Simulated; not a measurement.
# Scatterers in a linear Ag chain

Aim: how strongly do single defects scatter electrons in this chain?

Method: DFT PBE, plane waves, PAW; relaxation of a chain's period, in the first sound run; inputs show where later runs differ.

## Step 1: Set-up

The cell holds 1 atom: 1 Ag. Its edges and angles: a = 7.500 Å, b = 7.500 Å, c = 2.697 Å, α = 90.0°, β = 90.0°, γ = 90.0°. Vacuum lies along a and b. The structure's axis is c.

## Step 2: Relaxing the period

Band widths follow the bond lengths, so the chain is relaxed first. The atoms and the third cell vector are free; the box across stays fixed as vacuum. Moments are seeded so that a magnetic state can form if it lies lower. A Fermi-Dirac smearing is set since the result may be a metal. The pressure printed is a third of the stress's trace over the whole box, vacuum included; only the stress along the axis is relaxed.

input.yaml

```yaml
crystal:
  lattice:
    - [7.5, 0.0, 0.0]
    - [0.0, 7.5, 0.0]
    - [0.0, 0.0, 2.697]
  atoms:
    - { symbol: Ag, position: [0.5, 0.5, 0.0], spin: 0.5 }
magnetization:
  spin_polarized: true
kpoints:
  mp_grid: { grid: [1, 1, 30] }
scf:
  occupations: { method: fermi_dirac, width: 0.05 }
hamiltonian:
  xc: pbe
relax:
  cell: { fix: [a, b, alpha, beta, gamma] }
  max_steps: 60
```

On the command line:

```bash
$ dft run input.yaml --threads 4 --pin off --max-ram 8192MiB --backend cpu --events-out ev --progress --plain --runs-dir out
```

Numbers of over 12 decimals in the logs are rounded to 6 here.

The log of the run:

```text
Engine: dft, aarch64-unknown-linux-gnu
Pseudopotentials: kind: paw
Pseudopotential: Ag, paw, valence charge 19, recommended cutoff 420 eV (normal), Ag.paw
Functional definition: PBE
  parameter kappa = 0.804
  parameter beta = 0.066725
  exchange = pbe_x(kappa = kappa, mu = beta*pi^2/3)
  correlation = pbe_c(beta = beta)
Crystal: 1 atoms, lattice volume = 151.706 Å³
Basis set: ecut = 420 eV, 3017 PW (Γ), exchange–correlation on 108×108×40 points (8 copies of the dense FFT grid, shifted against one another)
Bands: 14, of which v1, the nominal top of the filled ones, is band 10 counted from 1 (9 counted from 0)
Symmetry: 16 space group operations
Space group: P4/mmm (ITA 123), of the structure as read, at distance tolerance 5.3e-5 Å
Magnetic group: BNS 123.339 (UNI 999), of the structure as read, at distance tolerance 5.3e-5 Å
k-points: 16 of 30
Non-local potential: Ag, projectors of the file, l = 0: 3, l = 1: 2, l = 2: 2, l = 3: 1
PAW form: soft (Blöchl's): semilocal exchange-correlation on the pseudo side does not see the compensation charge
PAW one-centre angular grid: Ag, 590 points (default); XC on 64 Gauss nodes
Initial density: superposition of atomic densities (neutral atoms: chi_scale 0, normalization atom)
Starting moments: Σ|m| = 0.5 μB on 1 of 1 site
Initial wavefunctions: pseudopotential atomic-orbital guess
Functional: x = pbe(κ = 0.804, μ = 0.219515), c = pbe(β = 0.066725)
iter 1 solved again at ethr=3.23e-4 eV; its pass at ethr=3.10e-3 eV (dr2=6.13e-2 eV) is discarded
SCF iter   1: F=—  HF=-7589.186951 eV  |F-HF|=—  |Δ(HF+E_count)|=         —  Δρ=1.42e-2 (↑1.42e-2 ↓8.91e-3)  dr2=6.35e-2  dr2_m=1.79e-1  M=0.013 μB ∫|m|=0.036 μB  β_m=0.30  ethr=3.23e-4  ⟨swp⟩=1.0  Hψ=2863  notcnv=0
preconditioner: auto → Resta (q_TF=auto, 1.930 Å⁻¹)  ε∞=2.6  [insulator: Δε(μ)=0.210 eV  Ē_g=7.910 eV  σ=0.050 eV  W_gap=0.78  n_scr=20 (ndim 8)  ℏωp=10.0 eV  f_vac=0.721  D(μ)=0.29/eV (n_scr^D=0)  ε∞_Penn≈2.6  vacuum switching on, ρ_ref=4.5e-3 e/Å³]
spin=Collinear: Resta preconditioning applied to the charge; magnetization (m = ρ↑ − ρ↓) channel mixes plain (no charge-response kernel on spin).
SCF iter   2: F=—  HF=-7589.194724 eV  |F-HF|=—  |Δ(HF+E_count)|=   7.77e-3  Δρ=9.03e-3 (↑9.03e-3 ↓7.55e-3)  dr2=1.16e-2  dr2_m=9.29e-2  M=0.008 μB ∫|m|=0.027 μB  β_m=0.30  ethr=3.23e-4  ⟨swp⟩=2.4  Hψ=716  notcnv=0
SCF iter   3: F=—  HF=-7589.204277 eV  |F-HF|=—  |Δ(HF+E_count)|=   9.55e-3  Δρ=6.05e-3 (↑5.83e-3 ↓6.05e-3)  dr2=2.26e-3  dr2_m=4.81e-2  M=0.005 μB ∫|m|=0.020 μB  β_m=0.30  ethr=6.08e-5  ⟨swp⟩=2.0  Hψ=740  notcnv=0
SCF iter   4: F=—  HF=-7589.209902 eV  |F-HF|=—  |Δ(HF+E_count)|=   5.63e-3  Δρ=4.24e-3 (↑4.24e-3 ↓4.22e-3)  dr2=7.52e-5  dr2_m=2.49e-2  M=0.003 μB ∫|m|=0.016 μB  β_m=0.30  ethr=1.19e-5  ⟨swp⟩=2.4  Hψ=765  notcnv=0
SCF iter   5: F=—  HF=-7589.212539 eV  |F-HF|=—  |Δ(HF+E_count)|=   2.64e-3  Δρ=3.06e-3 (↑3.06e-3 ↓3.04e-3)  dr2=3.75e-5  dr2_m=1.29e-2  M=0.002 μB ∫|m|=0.012 μB  β_m=0.30  ethr=3.96e-7  ⟨swp⟩=2.0  Hψ=621  notcnv=0
SCF iter   6: F=—  HF=-7589.213885 eV  |F-HF|=—  |Δ(HF+E_count)|=   1.35e-3  Δρ=2.20e-3 (↑2.20e-3 ↓2.19e-3)  dr2=9.24e-7  dr2_m=6.69e-3  M=0.001 μB ∫|m|=0.009 μB  β_m=0.30  ethr=1.97e-7  ⟨swp⟩=2.0  Hψ=697  notcnv=0
SCF iter   7: F=—  HF=-7589.214578 eV  |F-HF|=—  |Δ(HF+E_count)|=   6.93e-4  Δρ=1.58e-3 (↑1.58e-3 ↓1.58e-3)  dr2=3.84e-7  dr2_m=3.48e-3  M=0.001 μB ∫|m|=0.007 μB  β_m=0.30  ethr=4.86e-9  ⟨swp⟩=3.3  Hψ=952  notcnv=0
Mixer restart at iter 7: flushing history
spin-set hold released at iteration 7 (site moments contracting): the magnetisation degrees of freedom join the quasi-Newton model from the next iteration; the mixer history was flushed
SCF iter   8: F=—  HF=-7589.214934 eV  |F-HF|=—  |Δ(HF+E_count)|=   3.56e-4  Δρ=1.14e-3 (↑1.14e-3 ↓1.14e-3)  dr2=2.18e-7  dr2_m=1.81e-3  M=0.001 μB ∫|m|=0.005 μB  β_m=0.65  ethr=2.02e-9  ⟨swp⟩=3.0  Hψ=910  notcnv=0
SCF iter   9: F=—  HF=-7589.215314 eV  |F-HF|=—  |Δ(HF+E_count)|=   3.80e-4  Δρ=1.54e-5 (↑1.40e-5 ↓1.54e-5)  dr2=1.04e-8  dr2_m=2.99e-7  M=-0.000 μB ∫|m|=0.000 μB  β_m=0.82  ethr=1.15e-9  ⟨swp⟩=3.4  Hψ=1026  notcnv=0
SCF iter  10: F=—  HF=-7589.215298 eV  |F-HF|=—  |Δ(HF+E_count)|=   1.65e-5  Δρ=5.91e-6 (↑5.91e-6 ↓4.25e-6)  dr2=6.11e-9  dr2_m=3.50e-8  M=-0.000 μB ∫|m|=0.000 μB  β_m=0.91  ethr=5.47e-11  ⟨swp⟩=4.1  Hψ=1334  notcnv=0
SCF iter  11: F=—  HF=-7589.215298 eV  |F-HF|=—  |Δ(HF+E_count)|=   7.95e-8  Δρ=2.42e-6 (↑1.78e-6 ↓2.42e-6)  dr2=2.16e-8  dr2_m=2.34e-10  M=-0.000 μB ∫|m|=0.000 μB  β_m=0.69  ethr=3.21e-11  ⟨swp⟩=3.5  Hψ=1258  notcnv=0
SCF iter  12: F=—  HF=-7589.215298 eV  |F-HF|=—  |Δ(HF+E_count)|=   6.39e-9  Δρ=2.18e-7 (↑2.18e-7 ↓1.83e-7)  dr2=3.16e-11  dr2_m=4.89e-11  M=-0.000 μB ∫|m|=0.000 μB  β_m=0.84  ethr=3.21e-11  ⟨swp⟩=3.1  Hψ=1187  notcnv=0
SCF iter  13: F=-7589.215298 eV  HF=-7589.215298 eV  |F-HF|=1.73e-11  |Δ(HF+E_count)|=  1.00e-10  Δρ=2.44e-8 (↑2.12e-8 ↓2.44e-8)  dr2=1.07e-12  dr2_m=3.26e-13  M=-0.000 μB ∫|m|=0.000 μB  ethr=1.00e-12  ⟨swp⟩=2.0  Hψ=881  notcnv=0
WARN: the starting moments were not kept: the SCF closed with an absolute magnetisation of 5.4e-7 μB, where they sum to 0.5 μB in size (1 site). That is at most 0.1 of that sum. Measured as dr2_m measures the in/out step, that magnetisation stands 6.5e-14 eV from none, at or under the dr2_threshold of 1.0e-7 eV: it is no larger than a step whose dr2_m would equal this threshold. The system may hold no moment; this SC [...]
SCF 1 converged in 13 iterations: F = -7589.215298 eV  dr2 = 1.07e-12
  greatest PAW one-centre occupation: 1.000 electrons in one spin orbital (limit 2), on the Ag atom at site 0 (counted from 0), in its partial waves of l = 0
relax step   1: F+E_penalty+E_count = -7589.21529763 eV  Δ(F+E_penalty+E_count) = +0.000e0 eV  max|allowed force component| = 0.000e0 eV/Å  Δτ_max = 0.0000 Å  P = -0.245 GPa  Ω = 151.706 Å³  fix = [a, b, alpha, beta, gamma]  reactions: a -0.140, b -0.140 GPa  (13 SCF iters, dr2 threshold 1.00e-7 eV, accepted)
Crystal: 1 atoms, lattice volume = 150.507 Å³
Basis set: ecut = 420 eV, 3009 PW (Γ), exchange–correlation on 108×108×40 points (8 copies of the dense FFT grid, shifted against one another)
Initial density: handed on by an earlier stage of this run
Starting moments: Σ|m| = 0.5 μB on 1 of 1 site; this step starts from the density that it was given
Initial wavefunctions: those handed on with the density
iter 1 solved again at ethr=1.43e-7 eV; its pass at ethr=3.10e-3 eV (dr2=2.73e-5 eV) is discarded
[...]
preconditioner: auto → Resta (q_TF=auto, 1.935 Å⁻¹)  ε∞=2.5  [insulator: Δε(μ)=0.333 eV  Ē_g=8.200 eV  σ=0.050 eV  W_gap=0.93  n_scr=20 (ndim 8)  ℏωp=10.1 eV  f_vac=0.729  D(μ)=0.18/eV (n_scr^D=0)  ε∞_Penn≈2.5  vacuum switching on, ρ_ref=4.9e-3 e/Å³]
spin=Collinear: Resta preconditioning applied to the charge; magnetization (m = ρ↑ − ρ↓) channel mixes plain (no charge-response kernel on spin).
SCF iter   2: F=—  HF=-7589.218878 eV  |F-HF|=—  |Δ(HF+E_count)|=   4.97e-6  Δρ=9.22e-5 (↑9.22e-5 ↓4.90e-5)  dr2=6.77e-6  dr2_m=5.31e-6  M=0.000 μB ∫|m|=0.000 μB  β_m=0.42  ethr=1.85e-7  ⟨swp⟩=2.3  Hψ=640  notcnv=0
SCF iter   3: F=—  HF=-7589.218880 eV  |F-HF|=—  |Δ(HF+E_count)|=   2.31e-6  Δρ=3.62e-5 (↑3.62e-5 ↓2.51e-5)  dr2=9.84e-7  dr2_m=9.63e-7  M=0.000 μB ∫|m|=0.000 μB  β_m=0.61  ethr=3.56e-8  ⟨swp⟩=2.3  Hψ=614  notcnv=0
iter 4 did not close the SCF: its close was put off for a magnetic moment that had not settled (scf_convergence_deferred on its scf_iter line)
SCF iter   4: F=-7589.218881 eV  HF=-7589.218881 eV  |F-HF|=5.23e-9  |Δ(HF+E_count)|=   8.19e-7  Δρ=2.50e-6 (↑2.50e-6 ↓2.11e-6)  dr2=3.37e-8  dr2_m=4.08e-9  M=0.000 μB ∫|m|=0.000 μB  β_m=0.81  ethr=5.26e-10  ⟨swp⟩=2.6  Hψ=1648  notcnv=0
iter 5 did not close the SCF: its close was put off for a magnetic moment that had not settled (scf_convergence_deferred on its scf_iter line)
SCF iter   5: F=-7589.218881 eV  HF=-7589.218881 eV  |F-HF|=3.64e-12  |Δ(HF+E_count)|=  3.17e-10  Δρ=4.19e-7 (↑3.30e-7 ↓4.19e-7)  dr2=7.26e-10  dr2_m=6.32e-11  M=0.000 μB ∫|m|=0.000 μB  β_m=0.90  ethr=1.77e-10  ⟨swp⟩=2.0  Hψ=1368  notcnv=0
SCF iter   6: F=-7589.218881 eV  HF=-7589.218881 eV  |F-HF|=1.27e-11  |Δ(HF+E_count)|=  1.62e-10  Δρ=7.18e-8 (↑7.18e-8 ↓5.31e-8)  dr2=1.70e-11  dr2_m=1.19e-12  M=0.000 μB ∫|m|=0.000 μB  ethr=3.82e-12  ⟨swp⟩=1.0  Hψ=1188  notcnv=0
the starting moments were not kept: the SCF closed with an absolute magnetisation of 3.3e-7 μB, where they sum to 0.5 μB in size (1 site). That is at most 0.1 of that sum. Measured as dr2_m measures the in/out step, that magnetisation stands 3.2e-14 eV from none, at or under the dr2_threshold of 1.0e-7 eV: it is no larger than a step whose dr2_m would equal this threshold.
SCF 3 converged in 6 iterations: F = -7589.218881 eV  dr2 = 1.70e-11
relax step   3: F+E_penalty+E_count = -7589.21888123 eV  Δ(F+E_penalty+E_count) = -9.219e-4 eV  max|allowed force component| = 0.000e0 eV/Å  Δτ_max = 0.0000 Å  P = -0.085 GPa  Ω = 149.237 Å³  energy of the carried Pulay correction = +1.530e-4 eV  fix = [a, b, alpha, beta, gamma]  reactions: a -0.141, b -0.141 GPa  (6 SCF iters, dr2 threshold 1.00e-7 eV, accepted)
Basis set: ecut = 420 eV, 3009 PW (Γ), exchange–correlation on 108×108×36 points (8 copies of the dense FFT grid, shifted against one another)
Initial wavefunctions: pseudopotential atomic-orbital guess (no wavefunctions were taken with the density)
iter 1 solved again at ethr=1.99e-7 eV; its pass at ethr=3.10e-3 eV (dr2=3.79e-5 eV) is discarded
SCF iter   1: F=—  HF=-7589.218715 eV  |F-HF|=—  |Δ(HF+E_count)|=         —  Δρ=1.15e-5 (↑1.14e-5 ↓1.15e-5)  dr2=1.30e-7  dr2_m=1.19e-12  M=-0.000 μB ∫|m|=0.000 μB  β_m=0.30  ethr=1.99e-7  ⟨swp⟩=3.0  Hψ=3502  notcnv=0
preconditioner: auto → Resta (q_TF=auto, 1.935 Å⁻¹)  ε∞=2.5  [insulator: Δε(μ)=0.335 eV  Ē_g=8.205 eV  σ=0.050 eV  W_gap=0.93  n_scr=20 (ndim 8)  ℏωp=10.1 eV  f_vac=0.728  D(μ)=0.18/eV (n_scr^D=0)  ε∞_Penn≈2.5  vacuum switching on, ρ_ref=4.9e-3 e/Å³]
spin=Collinear: Resta preconditioning applied to the charge; magnetization (m = ρ↑ − ρ↓) channel mixes plain (no charge-response kernel on spin).
SCF iter   2: F=—  HF=-7589.218717 eV  |F-HF|=—  |Δ(HF+E_count)|=   1.83e-6  Δρ=7.63e-6 (↑7.61e-6 ↓7.63e-6)  dr2=5.27e-8  dr2_m=6.70e-13  M=0.000 μB ∫|m|=0.000 μB  β_m=0.50  ethr=6.87e-10  ⟨swp⟩=2.7  Hψ=734  notcnv=0
SCF iter   3: F=—  HF=-7589.218717 eV  |F-HF|=—  |Δ(HF+E_count)|=   7.10e-8  Δρ=2.12e-6 (↑2.12e-6 ↓2.12e-6)  dr2=3.68e-9  dr2_m=7.82e-14  M=0.000 μB ∫|m|=0.000 μB  β_m=0.54  ethr=2.77e-10  ⟨swp⟩=2.4  Hψ=700  notcnv=0
SCF iter   4: F=—  HF=-7589.218717 eV  |F-HF|=—  |Δ(HF+E_count)|=   8.22e-9  Δρ=2.60e-7 (↑2.60e-7 ↓2.59e-7)  dr2=9.27e-11  dr2_m=5.15e-15  M=0.000 μB ∫|m|=0.000 μB  β_m=0.77  ethr=1.94e-11  ⟨swp⟩=2.0  Hψ=745  notcnv=0
SCF iter   5: F=-7589.218717 eV  HF=-7589.218717 eV  |F-HF|=5.46e-12  |Δ(HF+E_count)|=  6.38e-10  Δρ=2.22e-8 (↑2.19e-8 ↓2.22e-8)  dr2=1.75e-12  dr2_m=3.42e-16  M=-0.000 μB ∫|m|=0.000 μB  ethr=1.00e-12  ⟨swp⟩=5.4  Hψ=1682  notcnv=0
the starting moments were not kept: the SCF closed with an absolute magnetisation of 3.4e-9 μB, where they sum to 0.5 μB in size (1 site). That is at most 0.1 of that sum. Measured as dr2_m measures the in/out step, that magnetisation stands 2.9e-18 eV from none, at or under the dr2_threshold of 1.0e-11 eV: it is no larger than a step whose dr2_m would equal this threshold.
SCF 4 converged in 5 iterations: F = -7589.218717 eV  dr2 = 1.75e-12
relax step   4: F+E_penalty+E_count = -7589.21871660 eV  Δ(F+E_penalty+E_count) = +1.646e-4 eV  max|allowed force component| = 0.000e0 eV/Å  Δτ_max = 0.0000 Å  P = -0.085 GPa  Ω = 149.237 Å³  fix = [a, b, alpha, beta, gamma]  reactions: a -0.141, b -0.141 GPa  stress off target by 2.69e-2 GPa on what of the cell is left free  SCF on the basis re-selected at this cell (its energy is not comparable with the rows above)  (5 SCF iters)
basis re-selected at this cell: Δ(F+E_penalty+E_count) = +1.646e-4 eV, ΔP = +0.001 GPa vs the last step (what re-selecting the basis moved, of the pressure what is left beyond the Pulay correction that the steps carried, after the strain that the cell walked since its last selection, with what the two solves' SCF thresholds leave and, on support functions, any second-order correction that the steps lacked; it is no measure of the basis error at this ecutwfc). The dense FFT grid was sized anew with the basis: this SCF ran on 54×54×18 points, the steps before it on 54×54×20, so part of this shift can come from that change (see relax.cell in the input reference). [rest of the remark cut]
SCF converged after 5 iterations
Magnetization: -0.0000 μB (9.5000 up, 9.5000 down)
Absolute magnetization: 0.0000 μB (∫|ρ↑−ρ↓|, with the PAW one-centre terms)
Spin contamination: 0.0000 ħ² per cell (⟨S²⟩ above its minimum at these occupations)
Per-site moments (μB) at R_I (Å): [(-2.869930411379219e-10, 1.094405)]
Free energy (F): -7589.218717 eV
Harris-Foulkes:  -7589.218717 eV  (|F-HF|=5.46e-12)
Internal energy: -7589.216731 eV  (E = F + TS)
E sigma→0 (E₀):  -7589.217724 eV
Entropy (-TS):   -0.001985 eV (-1.985 meV/atom)
Fermi energy:    -2.609558 eV
--- Per-component energies (eV) ---
  E_band       = -582.609351
  E_kinetic    = 528.410347
  E_local      = -6161.629946  (includes V_loc(G=0)·N_el)
  E_nonlocal   = 81.859226
  E_hartree    = 2808.261543
  E_xc         = -182.766158
  E_vxc        = -231.804094  (∫ρ·V_xc dr)
  E_paw        = -3904.525845  (= ΣΔE_a)
  E_vpaw       = -415.968394  (= ΣTr[D̂ρ^β])
  E_aug_tail   = 0.000317  (compensation charges beyond the density's cutoff)
  E_ewald      = -758.826215
  E_smearing   = -0.001985  (= −TS)
  E_closure    = 0.000000  (closes the sum)
  Σ components = -7589.218717   (vs F -7589.218717, Δ=0.00e0)
--- Forces (eV/Å), atoms counted from 1 ---
  atom   1  Ag     0.00000000     0.00000000     0.00000000
  max |Σ_I F_I| component: 7.57e-29 eV/Å
--- Stress (GPa, compression-positive) ---
       -0.140509       0.000000      -0.000000
        0.000000      -0.140509      -0.000000
       -0.000000      -0.000000       0.026945
  P = ⅓ Tr σ = -0.0847 GPa (-0.847 kbar)
--- Relaxed structure (3 steps of the walk, 3 accepted, 1 SCFs on fresh bases) ---
  F+E_penalty+E_count = -7589.21871660 eV   max|allowed force component| = 0.000e0 eV/Å   (the final SCF, on the basis selected at the relaxed cell)
  cell:  # Å, volume = 149.2370 Å³
    - [7.5, 0, 0]
    - [0, 7.5, 0]
    - [0, 0, 2.653102]
  atoms:
    - { symbol: Ag, position: [0.5, 0.5, 0] }
```

Wall time 4.7 s (4 threads of Arm Neoverse V2, shared host); peak memory 0.39 GiB; 16 s of CPU time.

The steps of the relaxation:

```tsv
step	energy less that of the first step (eV)	largest force component (eV/Å)	pressure (GPa)	volume (Å³)
1	0.0000	0.0000	-0.24	151.71
2	-0.0027	0.0000	-0.17	150.51
3	-0.0036	0.0000	-0.09	149.24
4*	-0.0034	0.0000	-0.08	149.24
```

Relaxation steps marked * repeat the geometry before them on a plane-wave basis chosen anew for their cell, so energy and pressure can jump there.

```tsv
cell as run	before	after	change
c (Å)	2.697	2.653	-1.6 %
```

The relaxed structure:

```xyz
1
Lattice="7.5000 0.0000 0.0000 0.0000 7.5000 0.0000 0.0000 0.0000 2.6531" Properties=species:S:1:pos:R:3
Ag    3.7500    3.7500    0.0000
```

Numbers from this step:

* energy at zero smearing: -7589.2177 eV
* cell length along the wire: 2.653 Å

The cell's length comes to 2.653 Å with no moment.

(Part 1 of 6 ends here.)

[Logs are printed without paths, hosts, clocks, repeated set-up lines and the standing remarks that a program may print on its own settings, such as how far it seeks lower states.]

[Hosts, paths, dates, database ids (printed as entryN), source tags and the programs' standing remarks are cut or masked in the printed files.]
